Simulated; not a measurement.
# Simulated STM of Cr(110)-(rectangular two-atom cell)-As, hollow site

What would an STM show on Cr(110)-(rectangular two-atom cell)-As, hollow site at several biases?

Method: plane-wave DFT, PBE, built-in PAW, in the first sound run; inputs show where later runs differ.

## Step 1: The starting structure

The cell holds 9 atoms: 8 Cr and 1 As. Cell: a = 4.073 Å, b = 2.880 Å, c = 25.347 Å, α = 90.0°, β = 90.0°, γ = 90.0°. Vacuum lies along c.

## Step 2: Relaxing the slab

The structure is relaxed first, because levels and dipoles at a surface follow the positions of the outer atoms.

input.yaml reads:

```yaml
crystal:
  lattice:
    - [4.0729350596, 0.0, 0.0]
    - [0.0, 2.88, 0.0]
    - [0.0, 0.0, 25.3465862475]
  atoms:
    - { symbol: Cr, position: [0.0, 0.0, 0.3353508799] }
    - { symbol: Cr, position: [0.5, 0.5, 0.3353508799] }
    - { symbol: Cr, position: [0.0, 0.5, 0.4156957243] }
    - { symbol: Cr, position: [0.5, 0.0, 0.4156957243] }
    - { symbol: Cr, position: [0.0, 0.0, 0.4960405688] }
    - { symbol: Cr, position: [0.5, 0.5, 0.4960405688] }
    - { symbol: Cr, position: [0.0, 0.5, 0.5763854133] }
    - { symbol: Cr, position: [0.5, 0.0, 0.5763854133] }
    - { symbol: As, position: [0.84, 0.0, 0.6646491201] }
kpoints:
  mp_grid: { grid: [7, 10, 1] }
hamiltonian:
  xc: pbe
scf:
  occupations: { method: fermi_dirac, width: 0.1 }
  convergence: { dr2_threshold: 1.0e-08 }
efield:
  axis: 3
  dipole_correction: true
  ramp_position: 0.97
  ramp_width: 0.06
relax:
  f_tol: 0.015
  max_steps: 90
  constraints: [{ sites: [0, 1, 2, 3] }]
output:
  write_potential: true
  write_density: true
  volumetric_format: npy
```

The run is started by

```console
$ dft run input.yaml --threads 4 --pin off --max-ram 6144MiB --backend cpu --events-out ev --progress --plain --runs-dir out
```

Numbers of over 12 decimals in the logs are rounded to 6 here.

What it wrote:

```text
Engine: dft, aarch64-unknown-linux-gnu
Pseudopotentials: kind: paw
Pseudopotential: Cr, paw, valence charge 14, recommended cutoff 420 eV (normal), Cr.paw
Pseudopotential: As, paw, valence charge 15, recommended cutoff 420 eV (normal), As.paw
Functional definition: PBE
  parameter kappa = 0.804
  parameter beta = 0.066725
  exchange = pbe_x(kappa = kappa, mu = beta*pi^2/3)
  correlation = pbe_c(beta = beta)
Crystal: 9 atoms, lattice volume = 297.317 Å³
Basis set: ecut = 420 eV, 5805 PW (Γ), exchange–correlation on 60×40×360 points (8 copies of the dense FFT grid, shifted against one another)
Bands: 77, of which v1, the nominal top of the filled ones, is band 64 counted from 1 (63 counted from 0)
Symmetry: 2 space group operations
Space group: Pm (ITA 6), of the structure as read, at distance tolerance 6.7e-5 Å
k-points: 24 of 70 (time reversal used)
Non-local potential: Cr, projectors of the file, l = 0: 3, l = 1: 2, l = 2: 3, l = 3: 1
Non-local potential: As, projectors of the file, l = 0: 2, l = 1: 2, l = 2: 3, l = 3: 1
PAW form: soft (Blöchl's): semilocal exchange-correlation on the pseudo side does not see the compensation charge
PAW one-centre angular grid: Cr, 590 points (default); XC on 64 Gauss nodes
PAW one-centre angular grid: As, 590 points (default); XC on 64 Gauss nodes
Initial density: superposition of atomic densities (neutral atoms: chi_scale 0, normalization atom), corrected by the library's trained network
Initial wavefunctions: pseudopotential atomic-orbital guess
Functional: x = pbe(κ = 0.804, μ = 0.219515), c = pbe(β = 0.066725)
SCF iter   1: F=—  HF=-31874.763979 eV  |F-HF|=—  |Δ(HF+E_count)|=         —  Δρ=1.44e-2  dr2=1.14e1  ethr=1.77e-3  p=0.050 e·Å  D=3.01e-2 V/Å  ΔV_dip=-0.76 eV  dr2_dipole=5.18e0  V_vac-E_F(+/−)=3.78/4.55 eV  ⟨swp⟩=8.5  Hψ=7597  notcnv=0
efield: sawtooth ramp at fractional position 0.9700 (set: `efield.ramp_position`, or a place that a band, a saddle search or an elastic batch's reference lends), width 0.0600; the density the first Hamiltonian is built on has a dipole p = 0.050 e·Å; the dipole correction subtracts the counter field D = 3.01e-2 V/Å, which shifts the + side's vacuum level by -0.76 eV against the − side's; the planar-averaged density in the ramp window peaks in size at 3.2e-5 e/Å³
preconditioner: auto → LDOS  [metal: Δε(μ)=0.027 eV  Ē_g=3.451 eV  σ=0.100 eV  W_gap=0.07  n_scr=62 (ndim 8)  ℏωp=15.7 eV  f_vac=0.549  D(μ)=8.14/eV (n_scr^D=48)  β→1.0]
SCF iter   2: F=—  HF=-31874.623343 eV  |F-HF|=—  |Δ(HF+E_count)|=   1.41e-1  Δρ=7.64e-3  dr2=1.98e0  ethr=1.77e-3  p=-0.042 e·Å  D=-2.56e-2 V/Å  ΔV_dip=0.65 eV  dr2_dipole=6.60e-1  V_vac-E_F(+/−)=5.46/4.81 eV  ⟨swp⟩=2.5  Hψ=2704  notcnv=0
SCF iter   3: F=—  HF=-31874.539977 eV  |F-HF|=—  |Δ(HF+E_count)|=   8.34e-2  Δρ=2.40e-3  dr2=4.23e-2  ethr=1.56e-3  p=-0.002 e·Å  D=-9.62e-4 V/Å  ΔV_dip=0.02 eV  dr2_dipole=1.10e-2  V_vac-E_F(+/−)=4.83/4.80 eV  ⟨swp⟩=2.2  Hψ=2687  notcnv=0
SCF iter   4: F=—  HF=-31874.536023 eV  |F-HF|=—  |Δ(HF+E_count)|=   3.95e-3  Δρ=1.15e-3  dr2=4.17e-3  ethr=3.33e-5  p=-0.002 e·Å  D=-1.35e-3 V/Å  ΔV_dip=0.03 eV  dr2_dipole=2.04e-4  V_vac-E_F(+/−)=4.88/4.84 eV  ⟨swp⟩=2.6  Hψ=2851  notcnv=0
SCF iter   5: F=—  HF=-31874.535675 eV  |F-HF|=—  |Δ(HF+E_count)|=   3.48e-4  Δρ=3.07e-4  dr2=5.15e-4  ethr=3.29e-6  p=-0.001 e·Å  D=-8.77e-4 V/Å  ΔV_dip=0.02 eV  dr2_dipole=3.91e-5  V_vac-E_F(+/−)=4.87/4.85 eV  ⟨swp⟩=3.0  Hψ=2887  notcnv=0
SCF iter   6: F=—  HF=-31874.535681 eV  |F-HF|=—  |Δ(HF+E_count)|=   6.43e-6  Δρ=9.94e-5  dr2=9.27e-5  ethr=4.06e-7  p=-0.000 e·Å  D=-2.28e-6 V/Å  ΔV_dip=0.00 eV  dr2_dipole=4.78e-5  V_vac-E_F(+/−)=4.86/4.86 eV  ⟨swp⟩=2.5  Hψ=2619  notcnv=0
SCF iter   7: F=—  HF=-31874.535883 eV  |F-HF|=—  |Δ(HF+E_count)|=   2.02e-4  Δρ=9.23e-5  dr2=3.65e-5  ethr=7.30e-8  p=0.001 e·Å  D=3.77e-4 V/Å  ΔV_dip=-0.01 eV  dr2_dipole=3.86e-6  V_vac-E_F(+/−)=4.86/4.87 eV  ⟨swp⟩=2.0  Hψ=2534  notcnv=0
SCF iter   8: F=—  HF=-31874.535884 eV  |F-HF|=—  |Δ(HF+E_count)|=   1.09e-6  Δρ=4.00e-5  dr2=1.05e-5  ethr=2.88e-8  p=0.001 e·Å  D=6.66e-4 V/Å  ΔV_dip=-0.02 eV  dr2_dipole=5.81e-7  V_vac-E_F(+/−)=4.86/4.88 eV  ⟨swp⟩=2.1  Hψ=2484  notcnv=0
SCF iter   9: F=—  HF=-31874.535927 eV  |F-HF|=—  |Δ(HF+E_count)|=   4.32e-5  Δρ=1.27e-5  dr2=1.76e-6  ethr=8.26e-9  p=0.001 e·Å  D=7.70e-4 V/Å  ΔV_dip=-0.02 eV  dr2_dipole=1.79e-7  V_vac-E_F(+/−)=4.86/4.88 eV  ⟨swp⟩=2.0  Hψ=2322  notcnv=0
SCF iter  10: F=—  HF=-31874.535927 eV  |F-HF|=—  |Δ(HF+E_count)|=   1.08e-7  Δρ=1.00e-5  dr2=6.45e-7  ethr=1.38e-9  p=0.001 e·Å  D=8.25e-4 V/Å  ΔV_dip=-0.02 eV  dr2_dipole=8.25e-8  V_vac-E_F(+/−)=4.86/4.88 eV  ⟨swp⟩=2.1  Hψ=2551  notcnv=0
SCF iter  11: F=—  HF=-31874.535928 eV  |F-HF|=—  |Δ(HF+E_count)|=   1.97e-7  Δρ=2.90e-6  dr2=3.67e-8  ethr=5.08e-10  p=0.001 e·Å  D=8.52e-4 V/Å  ΔV_dip=-0.02 eV  dr2_dipole=2.27e-9  V_vac-E_F(+/−)=4.86/4.88 eV  ⟨swp⟩=2.3  Hψ=2352  notcnv=0
SCF iter  12: F=-31874.535928 eV  HF=-31874.535928 eV  |F-HF|=1.09e-8  |Δ(HF+E_count)|=   4.11e-8  Δρ=8.25e-7  dr2=2.20e-9  ethr=7.87e-12  p=0.001 e·Å  D=8.60e-4 V/Å  ΔV_dip=-0.02 eV  dr2_dipole=1.54e-11  V_vac-E_F(+/−)=4.86/4.88 eV  ⟨swp⟩=10.5  Hψ=12408  notcnv=0
SCF 1 converged in 12 iterations: F = -31874.535928 eV  dr2 = 2.20e-9
  greatest PAW one-centre occupation: 1.000 electrons in one spin orbital (limit 2), on the Cr atom at site 4 (counted from 0), in its partial waves of l = 0
relax step   1: F+E_penalty+E_count = -31874.53592764 eV  Δ(F+E_penalty+E_count) = +0.000e0 eV  max|allowed force component| = 1.969e0 eV/Å  Δτ_max = 0.0000 Å  (12 SCF iters, accepted)
Initial density: handed on by an earlier stage of this run
Initial wavefunctions: those handed on with the density
iter 1 solved again at ethr=1.18e-3 eV; its pass at ethr=3.10e-3 eV (dr2=1.50e0 eV) is discarded
SCF iter   1: F=—  HF=-31874.900697 eV  |F-HF|=—  |Δ(HF+E_count)|=         —  Δρ=9.16e-3  dr2=1.62e0  ethr=1.18e-3  p=0.001 e·Å  D=8.60e-4 V/Å  ΔV_dip=-0.02 eV  dr2_dipole=5.24e-1  V_vac-E_F(+/−)=4.89/4.92 eV  ⟨swp⟩=1.2  Hψ=6171  notcnv=0
efield: sawtooth ramp at fractional position 0.9700 (set: `efield.ramp_position`, or a place that a band, a saddle search or an elastic batch's reference lends), width 0.0600; the density the first Hamiltonian is built on has a dipole p = 0.001 e·Å; the dipole correction subtracts the counter field D = 8.60e-4 V/Å, which shifts the + side's vacuum level by -0.02 eV against the − side's; the planar-averaged density in the ramp window peaks in size at 7.6e-6 e/Å³
[...]
SCF iter   9: F=—  HF=-31875.034672 eV  |F-HF|=—  |Δ(HF+E_count)|=   1.50e-7  Δρ=3.03e-6  dr2=3.45e-8  ethr=1.49e-10  p=-0.015 e·Å  D=-9.38e-3 V/Å  ΔV_dip=0.24 eV  dr2_dipole=5.59e-10  V_vac-E_F(+/−)=5.12/4.88 eV  ⟨swp⟩=2.6  Hψ=2941  notcnv=0
SCF iter  10: F=-31875.034673 eV  HF=-31875.034673 eV  |F-HF|=1.47e-9  |Δ(HF+E_count)|=   2.93e-8  Δρ=8.34e-7  dr2=3.97e-9  ethr=7.87e-12  p=-0.015 e·Å  D=-9.38e-3 V/Å  ΔV_dip=0.24 eV  dr2_dipole=2.49e-11  V_vac-E_F(+/−)=5.12/4.88 eV  ⟨swp⟩=9.8  Hψ=12104  notcnv=0
SCF 3 converged in 10 iterations: F = -31875.034673 eV  dr2 = 3.97e-9
relax step   3: F+E_penalty+E_count = -31875.03467251 eV  Δ(F+E_penalty+E_count) = -1.681e-1 eV  max|allowed force component| = 4.390e-1 eV/Å  Δτ_max = 0.1948 Å  (10 SCF iters, accepted)
[...]
relax step   4: F+E_penalty+E_count = -31875.12889086 eV  Δ(F+E_penalty+E_count) = -9.422e-2 eV  max|allowed force component| = 2.486e-1 eV/Å  Δτ_max = 0.1949 Å  (10 SCF iters, accepted)
[...]
relax step   5: F+E_penalty+E_count = -31875.16328650 eV  Δ(F+E_penalty+E_count) = -3.440e-2 eV  max|allowed force component| = 6.228e-2 eV/Å  Δτ_max = 0.2000 Å  (10 SCF iters, accepted)
[...]
relax step   6: F+E_penalty+E_count = -31875.16544951 eV  Δ(F+E_penalty+E_count) = -2.163e-3 eV  max|allowed force component| = 3.587e-2 eV/Å  Δτ_max = 0.0916 Å  (10 SCF iters, accepted)
SCF iter   1: F=—  HF=-31875.167484 eV  |F-HF|=—  |Δ(HF+E_count)|=         —  Δρ=1.63e-3  dr2=5.27e-3  ethr=5.00e-5  p=-0.018 e·Å  D=-1.11e-2 V/Å  ΔV_dip=0.28 eV  dr2_dipole=1.33e-5  V_vac-E_F(+/−)=5.16/4.88 eV  ⟨swp⟩=2.3  Hψ=3315  notcnv=0
efield: sawtooth ramp at fractional position 0.9700 (set: `efield.ramp_position`, or a place that a band, a saddle search or an elastic batch's reference lends), width 0.0600; the density the first Hamiltonian is built on has a dipole p = -0.018 e·Å; the dipole correction subtracts the counter field D = -1.11e-2 V/Å, which shifts the + side's vacuum level by +0.28 eV against the − side's; the planar-averaged density in the ramp window peaks in size at 5.7e-6 e/Å³
preconditioner: auto → LDOS  [metal: Δε(μ)=0.009 eV  Ē_g=3.502 eV  σ=0.100 eV  W_gap=0.02  n_scr=62 (ndim 8)  ℏωp=15.7 eV  f_vac=0.565  D(μ)=8.09/eV (n_scr^D=48)  β→1.0]
SCF iter   2: F=—  HF=-31875.166561 eV  |F-HF|=—  |Δ(HF+E_count)|=   9.23e-4  Δρ=8.55e-4  dr2=1.52e-3  ethr=4.15e-6  p=-0.018 e·Å  D=-1.11e-2 V/Å  ΔV_dip=0.28 eV  dr2_dipole=2.37e-5  V_vac-E_F(+/−)=5.16/4.88 eV  ⟨swp⟩=2.5  Hψ=3635  notcnv=0
SCF iter   3: F=—  HF=-31875.165822 eV  |F-HF|=—  |Δ(HF+E_count)|=   7.39e-4  Δρ=1.72e-4  dr2=9.64e-5  ethr=1.19e-6  p=-0.018 e·Å  D=-1.11e-2 V/Å  ΔV_dip=0.28 eV  dr2_dipole=1.89e-6  V_vac-E_F(+/−)=5.16/4.88 eV  ⟨swp⟩=2.5  Hψ=3245  notcnv=0
SCF iter   4: F=—  HF=-31875.165986 eV  |F-HF|=—  |Δ(HF+E_count)|=   1.64e-4  Δρ=1.64e-4  dr2=9.71e-5  ethr=7.59e-8  p=-0.018 e·Å  D=-1.11e-2 V/Å  ΔV_dip=0.28 eV  dr2_dipole=1.56e-8  V_vac-E_F(+/−)=5.16/4.88 eV  ⟨swp⟩=3.0  Hψ=3484  notcnv=0
SCF iter   5: F=—  HF=-31875.165983 eV  |F-HF|=—  |Δ(HF+E_count)|=   2.73e-6  Δρ=8.21e-5  dr2=2.38e-5  ethr=7.59e-8  p=-0.018 e·Å  D=-1.11e-2 V/Å  ΔV_dip=0.28 eV  dr2_dipole=7.65e-8  V_vac-E_F(+/−)=5.16/4.88 eV  ⟨swp⟩=1.0  Hψ=1848  notcnv=0
SCF iter   6: F=—  HF=-31875.165991 eV  |F-HF|=—  |Δ(HF+E_count)|=   8.03e-6  Δρ=1.48e-5  dr2=7.45e-7  ethr=1.87e-8  p=-0.018 e·Å  D=-1.11e-2 V/Å  ΔV_dip=0.28 eV  dr2_dipole=4.05e-10  V_vac-E_F(+/−)=5.16/4.88 eV  ⟨swp⟩=2.0  Hψ=2378  notcnv=0
SCF iter   7: F=—  HF=-31875.166027 eV  |F-HF|=—  |Δ(HF+E_count)|=   3.59e-5  Δρ=3.03e-6  dr2=2.27e-8  ethr=5.86e-10  p=-0.018 e·Å  D=-1.11e-2 V/Å  ΔV_dip=0.28 eV  dr2_dipole=9.41e-11  V_vac-E_F(+/−)=5.16/4.88 eV  ⟨swp⟩=2.8  Hψ=3321  notcnv=0
SCF iter   8: F=-31875.166027 eV  HF=-31875.166027 eV  |F-HF|=9.29e-9  |Δ(HF+E_count)|=   2.29e-8  Δρ=1.21e-6  dr2=3.95e-9  ethr=7.87e-12  p=-0.018 e·Å  D=-1.11e-2 V/Å  ΔV_dip=0.28 eV  dr2_dipole=3.63e-10  V_vac-E_F(+/−)=5.16/4.88 eV  ⟨swp⟩=10.2  Hψ=12869  notcnv=0
SCF 7 converged in 8 iterations: F = -31875.166027 eV  dr2 = 3.95e-9
relax step   7: F+E_penalty+E_count = -31875.16602731 eV  Δ(F+E_penalty+E_count) = -5.778e-4 eV  max|allowed force component| = 8.747e-3 eV/Å  Δτ_max = 0.0184 Å  (8 SCF iters, accepted)
NSCF: frozen V_eff on 24 k-points
the band table was solved once a step of the walk had ended and its energy, with any forces and stress, was formed, with the checks that follow a solve (7762 applications of the Hamiltonian). They found nothing against the state; the energy, forces and stress were not computed again (output.eigenvalues in the input reference)
SCF converged after 8 iterations
Free energy (F): -31875.166027 eV
Harris-Foulkes:  -31875.166027 eV  (|F-HF|=9.29e-9)
Internal energy: -31874.893976 eV  (E = F + TS)
E sigma→0 (E₀):  -31875.030002 eV
Entropy (-TS):   -0.272051 eV (-30.228 meV/atom)
Fermi energy:    3.722188 eV
Dipole field:    D = -0.011061 V/Å  (p = -0.018174 e·Å, saw-weighted, corrected)
Work function:   Φ+ = 5.1624 eV   Φ− = 4.8821 eV
Levels:          The Fermi level and band energies are counted from a zero that moves with the ramp; work functions are not
--- Per-component energies (eV) ---
  E_band       = -3222.003129
  E_kinetic    = 2841.236886
  E_local      = -225643.831268  (includes V_loc(G=0)·N_el)
  E_nonlocal   = -40.488323
  E_hartree    = 111403.245015
  E_xc         = -1194.716995
  E_vxc        = -1501.921589  (∫ρ·V_xc dr)
  E_paw        = -11394.165117  (= ΣΔE_a)
  E_vpaw       = -1682.687840  (= ΣTr[D̂ρ^β])
  E_aug_tail   = 0.002972  (compensation charges beyond the density's cutoff)
  E_efield     = 0.000101  (sawtooth field / dipole correction)
  E_vefield    = -0.812885  (∫n·V_field dr)
  E_ewald      = 92153.822752
  E_smearing   = -0.272051  (= −TS)
  E_closure    = 0.000000  (closes the sum)
  Σ components = -31875.166027   (vs F -31875.166027, Δ=0.00e0)
--- Forces (eV/Å), atoms counted from 1 ---
  atom   1  Cr    -0.00013492    -0.00000000     0.63857624
  atom   2  Cr    -0.00006777    -0.00000000     0.70410627
  atom   3  Cr     0.00232142     0.00000000    -0.69850982
  atom   4  Cr     0.00309120     0.00000000    -0.64417677
  atom   5  Cr    -0.00101943    -0.00000000     0.00026794
  atom   6  Cr    -0.00272486     0.00000000     0.00030916
  atom   7  Cr     0.00745744    -0.00000000     0.00153165
  atom   8  Cr    -0.00874663     0.00000000    -0.00113529
  atom   9  As    -0.00012745     0.00000000    -0.00098565
  max |Σ_I F_I| component: 4.90e-5 eV/Å
--- Band table (eV; the first three rows and the last of 24) ---
  k-point 0: bands = [... 60 lower, 3.1570, 3.9507, 4.0628, 4.1796, 4.2829, 4.5520, 4.6224, 4.6705, ... 9 higher]
  k-point 1: bands = [... 60 lower, 3.2296, 3.5464, 3.8674, 4.2122, 4.5047, 4.5468, 4.5501, 4.6238, ... 9 higher]
  k-point 2: bands = [... 60 lower, 3.0687, 3.2747, 3.6579, 3.9470, 4.0300, 4.3955, 4.6162, 4.7204, ... 9 higher]
  k-point 23: bands = [... 60 lower, 3.3998, 4.0242, 4.3924, 4.4828, 4.5998, 4.6166, 4.7486, 4.7822, ... 9 higher]
--- Relaxed structure (7 steps of the walk, 7 accepted, 0 SCFs on fresh bases) ---
  F+E_penalty+E_count = -31875.16602731 eV   max|allowed force component| = 8.747e-3 eV/Å
  atoms:
    - { symbol: Cr, position: [0.0, 0.0, 0.3353508799] }
    - { symbol: Cr, position: [0.5, 0.500000, 0.3353508799] }
    - { symbol: Cr, position: [0.0, 0.500000, 0.4156957243] }
    - { symbol: Cr, position: [0.5, 0.0, 0.4156957243] }
    - { symbol: Cr, position: [0.000203165, 2.480697543327437e-18, 0.493502] }
    - { symbol: Cr, position: [0.500165, 0.500000, 0.495150] }
    - { symbol: Cr, position: [6.235731131671499e-5, 0.500000, 0.569793] }
    - { symbol: Cr, position: [0.500540, 1.5990803031246839e-18, 0.574749] }
    - { symbol: As, position: [1.000618, 1.718833711680221e-17, 0.647058] }
```

Run time: 94 s. Hardware: 4 threads of Arm Neoverse V2, shared host; peak memory 1 GiB; 6.1 min of CPU time.

This run has no spin polarisation, although Cr can carry a moment.

Relaxation path:

| step | energy less that of the first step (eV) | largest force component (eV/Å) |
| --- | --- | --- |
| 1 | 0.0000 | 1.9687 |
| 2 | -0.3306 | 0.9326 |
| 3 | -0.4987 | 0.4390 |
| 4 | -0.5930 | 0.2486 |
| 5 | -0.6274 | 0.0623 |
| 6 | -0.6295 | 0.0359 |
| 7 | -0.6301 | 0.0087 |

The run keeps the 2 symmetry operations that it works with, so distortions that break them were not tested.

The atoms that moved most (Å):

| atom | dx | dy | dz | length |
| --- | --- | --- | --- | --- |
| As9 | 0.654 | 0.000 | -0.446 | 0.792 |
| Cr7 | 0.000 | 0.000 | -0.167 | 0.167 |
| Cr5 | 0.001 | 0.000 | -0.064 | 0.064 |
| Cr8 | 0.002 | 0.000 | -0.041 | 0.042 |
| Cr6 | 0.001 | 0.000 | -0.023 | 0.023 |

The relaxed structure:

```cif
data_structure
_symmetry_space_group_name_H-M 'P 1'
_symmetry_Int_Tables_number 1
_cell_length_a 4.0729
_cell_length_b 2.8800
_cell_length_c 25.3466
_cell_angle_alpha 90.000
_cell_angle_beta 90.000
_cell_angle_gamma 90.000
_cell_volume 297.32
loop_
_atom_site_label
_atom_site_type_symbol
_atom_site_fract_x
_atom_site_fract_y
_atom_site_fract_z
_atom_site_occupancy
Cr1 Cr 0.00000 0.00000 0.33535 1
Cr2 Cr 0.50000 0.50000 0.33535 1
Cr3 Cr 0.00000 0.50000 0.41570 1
Cr4 Cr 0.50000 0.00000 0.41570 1
Cr5 Cr 0.00020 0.00000 0.49350 1
Cr6 Cr 0.50017 0.50000 0.49515 1
Cr7 Cr 0.00006 0.50000 0.56979 1
Cr8 Cr 0.50054 0.00000 0.57475 1
As9 As 0.00062 0.00000 0.64706 1
```

Numbers from this step:

```
energy at zero smearing        : -31875.0300 eV
work function, upper face      : 5.162 eV
work function, lower face      : 4.882 eV
dipole along the normal        : -0.01817 e·Å
step between the vacuum levels : 0.2804 eV
```

The relaxation took 7 steps and lowered the energy by 0.63 eV; the largest force on the free atoms ends at 0.0087 eV/Å.

The work function of the upper face is 5.16 eV.

(Continued in part 2 of 3.)

[Logs are printed without paths, hosts, clocks, repeated set-up lines and the standing remarks that a program may print on its own settings, such as how far it seeks lower states.]

[Hosts, paths, dates, database ids (printed as entryN), source tags and the programs' standing remarks are cut or masked in the printed files.]
